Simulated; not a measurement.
# What other settings do to the phonons of HgO (model cell, started as CsCl type), part 2 of 2

Wanted: the effect of changed and faulty phonon settings on HgO (model cell, started as CsCl type).

DFT PBEsol, scalar-relativistic, plane waves, PAW; PAW set soft_1.

So far, highest frequency on the path or at a solved wavevector (cm⁻¹): step 3 (phonons on a q mesh) 371.

The structure was built from a prototype and need not be the compound's stable phase.

**5. Test: SCF threshold 1e-07 eV (continued)**

Patterns of degenerate modes are one choice out of their space. The modes at Γ (shares of kinetic energy by element, %):

| mode | frequency (cm⁻¹) | symmetry | Hg % | O % |
| --- | --- | --- | --- | --- |
| 1 | 0.0 | acoustic | 93 | 7 |
| 2 | 0.0 | acoustic | 93 | 7 |
| 3 | 0.0 | acoustic | 93 | 7 |
| 4 | 86.0 | T1u | 7 | 93 |
| 5 | 86.0 | T1u | 7 | 93 |
| 6 | 86.0 | T1u | 7 | 93 |

With SCF threshold 1e-07 eV the modes at Γ move by less than 0.1 cm⁻¹. The program converged the ground state far past the typed threshold, as a response run does, so the frequencies hardly move; the sum-rule residuals can still show it.

**6. Test: coarser exchange-correlation grid**

The change under test: coarser exchange-correlation grid. A coarse grid for exchange and correlation breaks translation symmetry slightly, which shows in the acoustic modes. Against the base run the input also has a 2×2×2 q mesh.

input.yaml reads:

```yaml
crystal:
  lattice:
    - [2.9630281283, 0.0, 0.0]
    - [0.0, 2.9630281283, 0.0]
    - [0.0, 0.0, 2.9630281283]
  atoms:
    - { symbol: Hg, position: [0.0, 0.0, 0.0] }
    - { symbol: O, position: [0.5, 0.5, 0.5] }
kpoints:
  mp_grid: { grid: [16, 16, 16] }
hamiltonian:
  xc: pbesol
  pseudopotentials: { kind: paw, paw: { folder: soft_1 }, xc_functional: pbe }
scf:
  occupations: { method: methfessel_paxton, width: 0.2 }
output:
  eigenvalues: true
phonons:
  method: dfpt
  qmesh: [2, 2, 2]
  temperatures: { t_max: 1000, t_step: 50 }
  qpath:
    path:
      - [[0.0, 0.0, 0.0], [0.0, 0.5, 0.0], [0.5, 0.5, 0.0], [0.0, 0.0, 0.0], [0.5, 0.5, 0.5], [0.0, 0.5, 0.0]]
      - [[0.5, 0.5, 0.5], [0.5, 0.5, 0.0]]
    npoints: 10
basis:
  xc_grid: 1
```

The run is started by

```sh
$ dft run input.yaml --threads 4 --pin off --max-ram 10240MiB --backend cpu --events-out ev --progress --plain --runs-dir out
```

Numbers of over 12 decimals in the logs are rounded to 6 here.

Log:

```text
[...]
Crystal: 2 atoms, lattice volume = 26.014 Å³
Basis set: ecut = 420 eV, 485 PW (Γ)
Bands: 17, of which v1, the nominal top of the filled ones, is band 13 counted from 1 (12 counted from 0)
Symmetry: 48 space group operations
k-points: 165 of 4096
[...]
SCF iter   1: F=—  HF=-14228.360246 eV  |F-HF|=—  |Δ(HF+E_count)|=         —  Δρ=8.06e-2  dr2=1.13e0  ethr=3.10e-3  ⟨swp⟩=4.2  Hψ=11694  notcnv=0
[...]
SCF iter   8: F=-14228.110570 eV  HF=-14228.110570 eV  |F-HF|=1.82e-12  |Δ(HF+E_count)|=  3.58e-10  S|Δr|=    0.00e0  Δρ=1.05e-7  dr2=8.96e-13  ethr=1.00e-12  ⟨swp⟩=4.0  Hψ=13492  notcnv=0
SCF 1 converged in 8 iterations: F = -14228.110570 eV  dr2 = 8.96e-13
[...]
SCF iter   3: F=-14228.110570 eV  HF=-14228.110570 eV  |F-HF|=3.64e-12  |Δ(HF+E_count)|=  5.46e-12  S|Δr|=    0.00e0  Δρ=2.91e-8  dr2=6.67e-14  ethr=1.00e-12  ⟨swp⟩=1.0  Hψ=6272  notcnv=0
SCF 2 converged in 3 iterations: F = -14228.110570 eV  dr2 = 6.67e-14
[...]
SCF converged after 8 iterations
[...]
Free energy (F): -14228.110570 eV
[...]
Internal energy: -14228.116027 eV  (E = F + TS)
E sigma→0 (E₀):  -14228.111935 eV
Entropy (-TS):   0.005457 eV (2.728 meV/atom)
Fermi energy:    14.743893 eV
[...]
--- Band table (eV; the first three rows and the last of 165) ---
  k-point 0: bands = [... 9 lower, 9.9794, 11.3267, 13.3741, 13.3741, 13.3741, 29.9681, 29.9681, 30.0017]
  k-point 1: bands = [... 9 lower, 9.9824, 11.1195, 13.4434, 13.4434, 13.6086, 28.7719, 29.8908, 29.9769]
  k-point 2: bands = [... 9 lower, 9.9910, 10.7179, 13.6302, 13.6302, 14.1254, 27.4091, 29.6731, 29.8935]
  k-point 164: bands = [... 9 lower, 10.6571, 14.5482, 14.5482, 14.5482, 20.0592, 20.0592, 20.0592, 20.8203]
[...]
ASR residual: 4.722e-3 → 0.000e0 eV/Å²; symmetrization residual: 1.313e-6 eV/Å²
  ASR residual per site (eV/Å²): 7.69e-5 4.72e-3
  Γ frequencies (cm⁻¹): 0.00 0.00 0.00 86.03 86.03 86.03
--- Phonons (arbitrary-q DFPT): 4 irreducible q on the 2×2×2 mesh ---
[...]
interpolated dispersion: 62 rows × 6 modes
[...]
```

Run time: 68 s. Hardware: 4 threads of Arm Neoverse V1, shared host; peak memory 1.1 GiB; 4.3 min of CPU time.

Numbers from this step:

| Item | Value |
| --- | --- |
| sum-rule residual before enforcement | 0.004722 eV/Å² |
| lowest frequency on the path | -240.2 cm⁻¹ |
| highest frequency on the path or at a solved wavevector | 370.8 cm⁻¹ |
| lowest mode on the q mesh (acoustic modes at Γ apart) | -240.2 cm⁻¹ |

Frequencies (cm⁻¹) solved at each irreducible wavevector; negative means imaginary. Frequencies by wavevector, by row:

```csv
q in reciprocal lattice units,star,mode 1,mode 2,mode 3,mode 4,mode 5,mode 6
0 0 0,1,0,0,0,86,86,86
0 0 -0.5,3,-233.1,-233.1,-20.6,-20.6,140.2,370.8
0 -0.5 -0.5,3,-240.2,-56,97,97,303.8,303.8
-0.5 -0.5 -0.5,1,98,98,98,192.5,192.5,192.5
```

Patterns of degenerate modes are one choice out of their space. Modes at Γ, with each element's share of the kinetic energy:

| mode | frequency (cm⁻¹) | symmetry | Hg % | O % |
| --- | --- | --- | --- | --- |
| 1 | 0.0 | acoustic | 93 | 7 |
| 2 | 0.0 | acoustic | 93 | 7 |
| 3 | 0.0 | acoustic | 93 | 7 |
| 4 | 86.0 | T1u | 7 | 93 |
| 5 | 86.0 | T1u | 7 | 93 |
| 6 | 86.0 | T1u | 7 | 93 |

With coarser exchange-correlation grid the modes at Γ move by less than 0.1 cm⁻¹.

**7. Outcome**

```json
{
 "highest optical mode at the zone centre (no LO-TO term), base": "86.0 cm⁻¹",
 "lowest optical zone-centre mode, base": "86.0 cm⁻¹",
 "highest optical mode at the zone centre (no LO-TO term), SCF threshold 1e-07 eV": "86.0 cm⁻¹",
 "lowest optical zone-centre mode, SCF threshold 1e-07 eV": "86.0 cm⁻¹",
 "highest optical mode at the zone centre (no LO-TO term), coarser exchange-correlation grid": "86.0 cm⁻¹",
 "lowest optical zone-centre mode, coarser exchange-correlation grid": "86.0 cm⁻¹"
}
```

In words: With finite displacements in the unit cell alone the run was refused at the start: finite displacements without a supercell. With SCF threshold 1e-07 eV the modes at Γ move by less than 0.1 cm⁻¹. The program converged the ground state far past the typed threshold, as a response run does, so the frequencies hardly move; the sum-rule residuals can still show it. With coarser exchange-correlation grid the modes at Γ move by less than 0.1 cm⁻¹. The base run itself has imaginary modes: it ran to its end, but the structure is not a minimum. With no gap, or one that is small against the smearing, the frequencies hang on the k mesh and the smearing, most of all near Kohn anomalies. Spin-orbit coupling is left out, which can matter for the heavy elements here. The PAW files were made for PBE and serve the other functionals too. The starting cell was built on a prototype and not taken from a measurement, so the phase need not exist. These are harmonic frequencies at zero temperature: anharmonic shifts, linewidths and thermal expansion are left out.

[Logs are printed without paths, hosts, clocks, repeated set-up lines and the standing remarks that a program may print on its own settings, such as how far it seeks lower states.]

[Hosts, paths, dates, database ids (printed as entryN), source tags and the programs' standing remarks are cut or masked in the printed files.]
